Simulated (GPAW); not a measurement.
# STM contrast on 2H-MoOSe monolayer, part 2 of 2

What would a tunnelling microscope show on 2H-MoOSe monolayer?

GPAW 26.7.0; GPAW, PAW setups; layer in a repeated cell with vacuum, relaxation of atoms and in-plane cell (the session's first sound run).

So far. Step 2 (Relaxation): The relaxation lowered the energy of the cell by 0.141 eV (energies extrapolated to zero smearing; the optimiser's log prints free energies). The largest force left on a free atom is 0.015 eV/Å.

## (3) The slab's potential

The work function is the vacuum plateau of the electrostatic potential less the Fermi level; a dipole layer lets the two faces have plateaus of their own.

This step: GPAW, PAW setups; slab in vacuum (GPAW 26.7.0).

The cell differs from the one that the last finished run ended in (c 20.966 → 20.896 Å).

Input file run.py:

```python
import json
import numpy as np
from ase import Atoms
from ase.dft.stm import STM
from gpaw import GPAW, PW

slab = Atoms(
    ['Se', 'Mo', 'O'],
    positions=[
        [-0.00000, 1.76031, 9.00000],
        [0.00000, -0.00000, 10.77912],
        [-0.00000, 1.76031, 11.89643]],
    cell=[[3.04894, -0.0, 0.0], [-1.52448, 2.64046, 0.0], [0.0, 0.0, 20.8964]],
    pbc=[True, True, False])

slab.calc = GPAW(mode=PW(500), xc='PBE', kpts={'size': (12, 12, 1), 'gamma': True},
                 occupations={'name': 'fermi-dirac', 'width': 0.05}, nbands='160%',
                 convergence={'density': 1e-05}, maxiter=200,
                 poissonsolver={'dipolelayer': 'xy'},
                 symmetry={'tolerance': 1e-3}, txt='slab.txt')
result = {}
energy = slab.get_potential_energy()
fermi = slab.calc.get_fermi_level()
v = slab.calc.get_electrostatic_potential().mean((0, 1)) - fermi
n = slab.calc.get_pseudo_density().mean((0, 1))
L = slab.cell[2, 2]
z = np.arange(len(v)) * L / len(v)
low, high = slab.positions[:, 2].min(), slab.positions[:, 2].max()
below, above = np.interp([low - 6.8, high + 6.8], z, v)
slopes = [np.interp(x, z, np.gradient(v, z)) for x in (low - 6.8, high + 6.8)]
eps = np.array([[slab.calc.get_eigenvalues(k, s) for k in range(len(slab.calc.get_ibz_k_points()))]
                for s in range(slab.calc.get_number_of_spins())]) - fermi
top, bottom = eps[eps < 0].max(), eps[eps > 0].min()
dipole = slab.get_dipole_moment()[2]
print(f'energy {energy:.4f} eV, Fermi level {fermi:.4f} eV, dipole {dipole:.5f} e A')
print(f'potential 6.8 A off the faces, from the Fermi level: lower {below:.4f} eV, upper {above:.4f} eV')
print(f'slope of the potential there: lower {slopes[0]:.5f}, upper {slopes[1]:.5f} eV/A')
print(f'nearest levels on the mesh: {top:.4f} and {bottom:.4f} eV')
print('magnetic moment', round(slab.get_magnetic_moment(), 3))
result.update(energy=energy, fermi=fermi, dipole=dipole, below=below, above=above, slopes=slopes, edges=[top, bottom],
              z=z.tolist(), v=v.tolist(), n=n.tolist(), positions=slab.positions.tolist(),
              forces=slab.get_forces(apply_constraint=False).tolist(), moments=slab.get_magnetic_moments().tolist())

# Images need the states of the whole zone, up to time reversal
slab.calc = slab.calc.fixed_density(symmetry={'point_group': False}, txt='states.txt', nbands='250%',
                                    convergence={'bands': 'CBM+1.8'})
stm = STM(slab)
result['stm'] = []
for bias in [-2.0, -1.0, 1.5]:
    height = high + 3.0
    current = stm.get_averaged_current(bias, height)
    x, y, h = stm.scan(bias, current)
    i, f = divmod(height / L * stm.ldos.shape[2], 1)
    I = abs((1 - f) * stm.ldos[:, :, int(i)] + f * stm.ldos[:, :, int(i) + 1])
    print(f'bias {bias} V: mean current at 3.0 A {current:.4e}, corrugation {np.ptp(h):.4f} A')
    result['stm'].append(dict(bias=bias, current=current, h=(h - high).tolist(), I=I.tolist()))
json.dump(result, open('result.json', 'w'))
```

Run with:

```
$ OMP_NUM_THREADS=1 OPENBLAS_NUM_THREADS=1 python run.py
```

The log of the run:

```text
energy -22.8981 eV, Fermi level -1.0532 eV, dipole -0.10528 e A
potential 6.8 A off the faces, from the Fermi level: lower 3.7223 eV, upper 6.0892 eV
slope of the potential there: lower -0.00019, upper 0.00035 eV/A
nearest levels on the mesh: -0.4149 and 0.4442 eV
magnetic moment 0.0
bias -2.0 V: mean current at 3.0 A 8.2881e-06, corrugation 0.3440 A
bias -1.0 V: mean current at 3.0 A 5.2725e-06, corrugation 0.2376 A
bias 1.5 V: mean current at 3.0 A 3.1347e-06, corrugation 0.3323 A
```

Elapsed: 86 s, on 1 thread of Intel Xeon Platinum 8488C (Sapphire Rapids), shared host; peak memory 0.5 GiB.

Numbers from this step:

```
dipole along the normal                    : -0.1053 e·Å
levels nearest the Fermi level on the mesh : -0.4149, 0.4442 eV from the Fermi level
upper work function                        : 6.089 eV
lower work function                        : 3.722 eV
corrugation -2                             : 0.3440 Å
corrugation -1                             : 0.2376 Å
corrugation 1.5                            : 0.3323 Å
upper ionisation energy                    : 6.504 eV
```

The electrostatic potential energy of an electron (without an applied field's), less the Fermi level, planar mean by z:

```
z (Å)  electrostatic potential energy of an electron (without an applied field's), less the Fermi level, planar mean (eV)
  0.0                                                                                                                4.91
  0.5                                                                                                                3.72
  1.0                                                                                                                3.72
  1.5                                                                                                                3.72
  2.0                                                                                                                3.72
  2.5                                                                                                                3.72
  3.0                                                                                                                3.72
  3.5                                                                                                                3.72
  4.0                                                                                                                3.72
  4.5                                                                                                                3.72
  5.0                                                                                                                3.72
  5.5                                                                                                                3.72
  6.0                                                                                                                3.71
  6.5                                                                                                                3.69
  7.0                                                                                                                3.57
  7.5                                                                                                                3.03
  8.0                                                                                                               0.554
  8.5                                                                                                               -9.47
  9.0                                                                                                               -26.0
  9.5                                                                                                               -10.9
 10.0                                                                                                               -7.16
 10.5                                                                                                               -20.7
 11.0                                                                                                               -22.3
 11.5                                                                                                               -9.94
 12.0                                                                                                               -9.35
 12.5                                                                                                                3.18
 13.0                                                                                                                5.64
 13.5                                                                                                                6.01
 14.0                                                                                                                6.07
 14.5                                                                                                                6.08
 15.0                                                                                                                6.09
 15.5                                                                                                                6.09
 16.0                                                                                                                6.09
 16.5                                                                                                                6.09
 17.0                                                                                                                6.09
 17.5                                                                                                                6.09
 18.0                                                                                                                6.09
 18.5                                                                                                                6.09
 19.0                                                                                                                6.09
 19.5                                                                                                                6.09
 20.0                                                                                                                6.09
 20.5                                                                                                                6.01
```

Pseudo valence density, planar mean against z:

```
z (Å)  pseudo valence density, planar mean (e/Å³)
 0.00                                           0
 0.58                                           0
 1.16                                           0
 1.74                                           0
 2.32                                           0
 2.71                                           0
 3.29                                           0
 3.87                                           0
 4.45                                      5.9e-6
 5.03                                      2.0e-5
 5.61                                      1.2e-4
 6.19                                      6.6e-4
 6.77                                     0.00380
 7.35                                      0.0225
 7.74                                      0.0726
 8.32                                       0.323
 8.90                                       0.268
 9.48                                       0.525
10.06                                       0.484
10.64                                        1.59
11.22                                       0.905
11.80                                       0.936
12.38                                       0.363
12.96                                      0.0387
13.35                                     0.00890
13.93                                     0.00107
14.51                                      1.4e-4
15.09                                      2.1e-5
15.67                                      2.9e-6
16.25                                           0
16.83                                           0
17.41                                           0
17.99                                           0
18.38                                           0
18.96                                           0
19.54                                           0
20.12                                           0
20.70                                           0
```

Tip height over the top atom over a1 and a2. Sample bias -2 V, constant current at the mean current 3.0 Å over the top atom.

Ten even steps from '0' (2.80 Å) to '9' (3.14 Å):
```
1245778888775421
2467788888776422
3577889988775333
4778899988774333
6788999988764334
7889999988754445
7889999887654456
7888888877644467
7888888776433467
7777777664333466
6777765543333455
4565444443334444
3443334444444433
2223334566654333
1123345677654332
0123467777764321
```
Columns: a1 from 0 to 0.938; rows upwards: a2 from 0 to 0.938.

Local density of states summed over the bias window over a1 and a2. Sample bias -2 V, constant height 3.0 Å over the top atom.

Values in units of 1e-5 arbitrary, 16 rows by 16 columns:
```
0.5 0.6 0.7 0.8 0.9 1.0 1.0 1.0 1.0 1.0 1.0 0.9 0.8 0.7 0.6 0.5
0.6 0.7 0.9 1.0 1.0 1.0 1.0 1.0 1.0 1.0 1.0 1.0 0.9 0.7 0.6 0.5
0.7 0.8 1.0 1.0 1.0 1.0 1.1 1.1 1.0 1.0 1.0 1.0 0.8 0.7 0.6 0.6
0.8 0.9 1.0 1.0 1.1 1.1 1.1 1.1 1.1 1.0 1.0 0.9 0.8 0.6 0.6 0.6
0.9 1.0 1.0 1.0 1.1 1.1 1.1 1.1 1.0 1.0 1.0 0.9 0.7 0.6 0.6 0.7
1.0 1.0 1.0 1.1 1.1 1.1 1.1 1.1 1.0 1.0 1.0 0.8 0.6 0.6 0.6 0.8
1.0 1.0 1.0 1.1 1.1 1.1 1.1 1.0 1.0 1.0 0.9 0.7 0.6 0.6 0.7 0.9
1.0 1.0 1.0 1.0 1.1 1.0 1.0 1.0 1.0 1.0 0.9 0.7 0.6 0.7 0.9 1.0
1.0 1.0 1.0 1.0 1.0 1.0 1.0 1.0 1.0 0.9 0.8 0.6 0.6 0.8 0.9 1.0
1.0 1.0 1.0 1.0 1.0 1.0 1.0 0.9 0.9 0.8 0.6 0.6 0.6 0.8 0.9 0.9
0.9 0.9 1.0 1.0 0.9 0.9 0.8 0.7 0.7 0.6 0.6 0.6 0.6 0.7 0.7 0.8
0.8 0.8 0.9 0.8 0.8 0.7 0.6 0.6 0.6 0.6 0.6 0.6 0.6 0.6 0.6 0.7
0.7 0.7 0.7 0.7 0.6 0.6 0.6 0.6 0.7 0.8 0.8 0.7 0.6 0.6 0.6 0.6
0.6 0.6 0.6 0.6 0.6 0.6 0.6 0.7 0.9 0.9 0.9 0.7 0.6 0.6 0.6 0.6
0.5 0.5 0.5 0.6 0.6 0.7 0.8 0.9 1.0 1.0 0.9 0.8 0.7 0.6 0.6 0.5
0.4 0.5 0.6 0.7 0.8 0.9 1.0 1.0 1.0 1.0 1.0 0.9 0.8 0.7 0.6 0.5
```
Columns: a1 from 0 to 0.938; rows upwards: a2 from 0 to 0.938.

Tip height over the top atom over a1 and a2. Sample bias -1 V, constant current at the mean current 3.0 Å over the top atom.

Values in Å, 16 rows by 16 columns:
```
2.90 2.92 2.97 3.02 3.04 3.05 3.06 3.06 3.06 3.06 3.05 3.04 3.02 2.97 2.92 2.90
2.94 2.97 3.02 3.05 3.06 3.05 3.05 3.06 3.05 3.05 3.06 3.05 3.02 2.97 2.94 2.94
2.97 3.02 3.05 3.06 3.05 3.06 3.08 3.08 3.06 3.05 3.06 3.05 3.02 2.97 2.96 2.96
2.99 3.04 3.06 3.05 3.07 3.10 3.10 3.10 3.07 3.05 3.06 3.04 2.99 2.95 2.95 2.95
3.02 3.05 3.05 3.06 3.10 3.11 3.11 3.10 3.06 3.05 3.05 3.02 2.96 2.94 2.94 2.96
3.05 3.06 3.05 3.08 3.10 3.11 3.10 3.08 3.05 3.06 3.05 2.99 2.95 2.94 2.95 2.99
3.06 3.06 3.06 3.08 3.10 3.10 3.08 3.06 3.06 3.06 3.04 2.98 2.96 2.96 2.98 3.04
3.07 3.06 3.05 3.06 3.07 3.06 3.05 3.06 3.07 3.05 3.00 2.97 2.96 2.97 3.00 3.05
3.06 3.06 3.05 3.05 3.05 3.05 3.06 3.06 3.05 3.01 2.96 2.94 2.94 2.96 3.01 3.05
3.05 3.05 3.06 3.06 3.06 3.05 3.05 3.04 3.00 2.96 2.92 2.90 2.92 2.96 3.00 3.04
3.02 3.04 3.05 3.05 3.04 3.02 2.99 2.98 2.97 2.94 2.90 2.90 2.94 2.97 2.98 2.99
2.99 3.02 3.02 3.02 2.99 2.96 2.95 2.96 2.96 2.94 2.92 2.94 2.96 2.96 2.95 2.96
2.97 2.97 2.97 2.97 2.95 2.94 2.94 2.96 2.97 2.96 2.96 2.97 2.96 2.94 2.94 2.95
2.94 2.92 2.94 2.96 2.95 2.94 2.95 2.98 3.00 3.01 3.00 2.98 2.95 2.94 2.95 2.96
2.90 2.90 2.94 2.96 2.95 2.96 2.99 3.04 3.05 3.05 3.04 2.99 2.96 2.95 2.96 2.94
2.87 2.90 2.94 2.97 2.99 3.02 3.05 3.06 3.07 3.06 3.05 3.02 2.99 2.97 2.94 2.90
```
Columns: a1 from 0 to 0.938; rows upwards: a2 from 0 to 0.938.

Local density of states summed over the bias window over a1 and a2. Sample bias -1 V, constant height 3.0 Å over the top atom.

Values in units of 1e-6 arbitrary, 16 rows by 16 columns:
```
3.5 4.1 4.9 5.6 6.0 6.0 6.1 6.3 6.3 6.1 6.0 6.0 5.6 4.9 4.1 3.5
4.3 4.9 5.7 6.2 6.2 5.8 5.9 6.0 5.9 5.8 6.2 6.2 5.7 4.9 4.3 4.1
4.8 5.6 6.2 6.3 5.9 5.8 6.1 6.1 5.8 5.9 6.3 6.2 5.6 4.8 4.4 4.4
5.2 6.0 6.2 5.9 6.0 6.4 6.7 6.4 6.0 5.9 6.2 6.0 5.2 4.4 4.0 4.4
5.6 6.0 5.8 5.8 6.4 7.1 7.1 6.4 5.8 5.8 6.0 5.6 4.6 3.8 3.8 4.6
6.0 6.1 5.9 6.1 6.7 7.1 6.7 6.1 5.9 6.1 6.0 5.2 4.2 3.7 4.2 5.2
6.4 6.3 6.0 6.1 6.4 6.4 6.1 6.0 6.3 6.4 5.8 4.9 4.3 4.3 4.9 5.8
6.6 6.3 5.9 5.8 6.0 5.8 5.9 6.3 6.6 6.1 5.3 4.8 4.6 4.8 5.3 6.1
6.4 6.1 5.8 5.9 5.9 5.8 6.1 6.4 6.1 5.4 4.7 4.2 4.2 4.7 5.4 6.1
6.0 6.0 6.2 6.3 6.2 6.0 6.0 5.8 5.3 4.7 3.9 3.6 3.9 4.7 5.3 5.8
5.6 6.0 6.2 6.2 6.0 5.6 5.2 4.9 4.8 4.2 3.6 3.6 4.2 4.8 4.9 5.2
5.2 5.6 5.7 5.6 5.2 4.6 4.2 4.3 4.6 4.2 3.9 4.2 4.6 4.3 4.2 4.6
4.8 4.9 4.9 4.8 4.4 3.8 3.7 4.3 4.8 4.7 4.7 4.8 4.3 3.7 3.8 4.4
4.3 4.1 4.3 4.4 4.0 3.8 4.2 4.9 5.3 5.4 5.3 4.9 4.2 3.8 4.0 4.4
3.5 3.5 4.1 4.4 4.4 4.6 5.2 5.8 6.1 6.1 5.8 5.2 4.6 4.4 4.4 4.1
3.1 3.5 4.3 4.8 5.2 5.6 6.0 6.4 6.6 6.4 6.0 5.6 5.2 4.8 4.3 3.5
```
Columns: a1 from 0 to 0.938; rows upwards: a2 from 0 to 0.938.

Tip height over the top atom over a1 and a2. Sample bias 1.5 V, constant current at the mean current 3.0 Å over the top atom.

Values in Å, 16 rows by 16 columns:
```
2.88 2.91 2.95 2.99 3.04 3.07 3.08 3.09 3.09 3.08 3.07 3.04 2.99 2.95 2.91 2.88
2.92 2.95 3.00 3.04 3.08 3.10 3.11 3.11 3.11 3.10 3.08 3.04 3.00 2.95 2.92 2.90
2.94 2.99 3.04 3.08 3.10 3.13 3.14 3.14 3.13 3.10 3.08 3.04 2.99 2.94 2.92 2.92
2.97 3.04 3.08 3.10 3.13 3.16 3.17 3.16 3.13 3.10 3.08 3.04 2.97 2.93 2.92 2.93
3.02 3.07 3.10 3.13 3.16 3.18 3.18 3.16 3.13 3.10 3.07 3.02 2.95 2.93 2.93 2.95
3.04 3.08 3.11 3.14 3.17 3.18 3.17 3.14 3.11 3.08 3.04 2.98 2.93 2.92 2.93 2.98
3.06 3.09 3.11 3.14 3.16 3.16 3.14 3.11 3.09 3.06 3.01 2.95 2.92 2.92 2.95 3.01
3.06 3.09 3.11 3.13 3.13 3.13 3.11 3.09 3.06 3.04 2.97 2.93 2.92 2.93 2.97 3.04
3.06 3.08 3.10 3.10 3.10 3.10 3.08 3.06 3.04 2.99 2.92 2.90 2.90 2.92 2.99 3.04
3.04 3.07 3.08 3.08 3.08 3.07 3.04 3.01 2.97 2.92 2.88 2.86 2.88 2.92 2.97 3.01
3.02 3.04 3.04 3.04 3.04 3.02 2.98 2.95 2.93 2.90 2.86 2.86 2.90 2.93 2.95 2.98
2.97 2.99 3.00 2.99 2.97 2.95 2.93 2.92 2.92 2.90 2.88 2.90 2.92 2.92 2.93 2.95
2.94 2.95 2.95 2.94 2.93 2.93 2.92 2.92 2.93 2.92 2.92 2.93 2.92 2.92 2.93 2.93
2.92 2.91 2.92 2.92 2.92 2.93 2.93 2.95 2.97 2.99 2.97 2.95 2.93 2.93 2.92 2.92
2.88 2.88 2.90 2.92 2.93 2.95 2.98 3.01 3.04 3.04 3.01 2.98 2.95 2.93 2.92 2.90
2.85 2.88 2.92 2.94 2.97 3.02 3.04 3.06 3.06 3.06 3.04 3.02 2.97 2.94 2.92 2.88
```
Columns: a1 from 0 to 0.938; rows upwards: a2 from 0 to 0.938.

Local density of states summed over the bias window over a1 and a2. Sample bias 1.5 V, constant height 3.0 Å over the top atom.

Ten even steps from '0' (1.89 × 1e-6 arbitrary) to '9' (4.81 × 1e-6 arbitrary):
```
0124566776654210
1245667776654211
2456777777654211
3567789877653212
4667899876642112
5677999776531013
6777887776421124
6777777765311135
6667766654211245
5666665432000234
4555543211001123
3444321111011112
2222210112211012
1111111234321111
0011223455432211
0012345666543210
```
Columns: a1 from 0 to 0.938; rows upwards: a2 from 0 to 0.938.

The layer is gapped, so the Fermi level lies somewhere inside the gap, set by smearing and numerics, and these work functions are no property of the material; the band edges below the vacuum level are. The potential is flat to 3.5e-4 eV/Å where it is read, so the vacuum is wide enough.

## (4) Summary of results

* work function, upper and lower face (Fermi level placed in the gap by the smearing): 6.089 and 3.722 eV
* ionisation energy from the upper face (highest filled level on the mesh): 6.50 eV
* electron affinity from the upper face (lowest empty Kohn-Sham level on the mesh): 5.64 eV
* dipole along the normal: -0.105 e Å
* corrugation at -2 V: 0.344 Å as printed, 0.29 Å or less without short-wave noise
* corrugation at -1 V: 0.238 Å as printed, 0.19 Å or less without short-wave noise
* corrugation at 1.5 V: 0.332 Å

What this shows: At -2 V and -1 V GPAW's map carries short-wave noise, which can't be real at this height: without waves under 1.5 Å it spans 0.29 Å against 0.34 Å printed and 0.19 Å against 0.24 Å printed. The reading below uses the filtered value, which may still be too high. The corrugation at constant current is largest at 1.5 V, where the tip height varies by 0.33 Å over the cell. Negative sample bias images filled states, positive bias empty ones. The two faces differ by 2.4 eV, the step that the slab's dipole makes (e p/(ε0 A) gives 2.4 eV), so the dipole layer is needed. The levels nearest the Fermi level on the mesh lie 0.859 eV apart, so the slab is gapped there: the smearing puts the Fermi level inside the gap, and from either face the ionisation energy is the work function plus 0.41 eV. Both are Kohn-Sham levels on the mesh, and semilocal gaps are too small, so the affinity tends to come out too large and the ionisation energy too small. The images are of Tersoff-Hamann type: an s-wave tip, no tip-sample forces, heights closer than in a microscope. The relaxation of atoms and cell ran in a fully periodic cell without the dipole layer, so the atoms of this polar layer felt a small spurious field. Biases count from a Fermi level whose place in the gap is arbitrary, so only their reach past the band edges has a meaning. The layer's cell and atoms come from the relaxation; spin-orbit coupling and temperature are left out.

[Logs are printed without paths, hosts, clocks, repeated set-up lines and the standing remarks that a program may print on its own settings, such as how far it seeks lower states.]

[Hosts, paths, dates, database ids (printed as entryN), source tags and the programs' standing remarks are cut or masked in the printed files.]
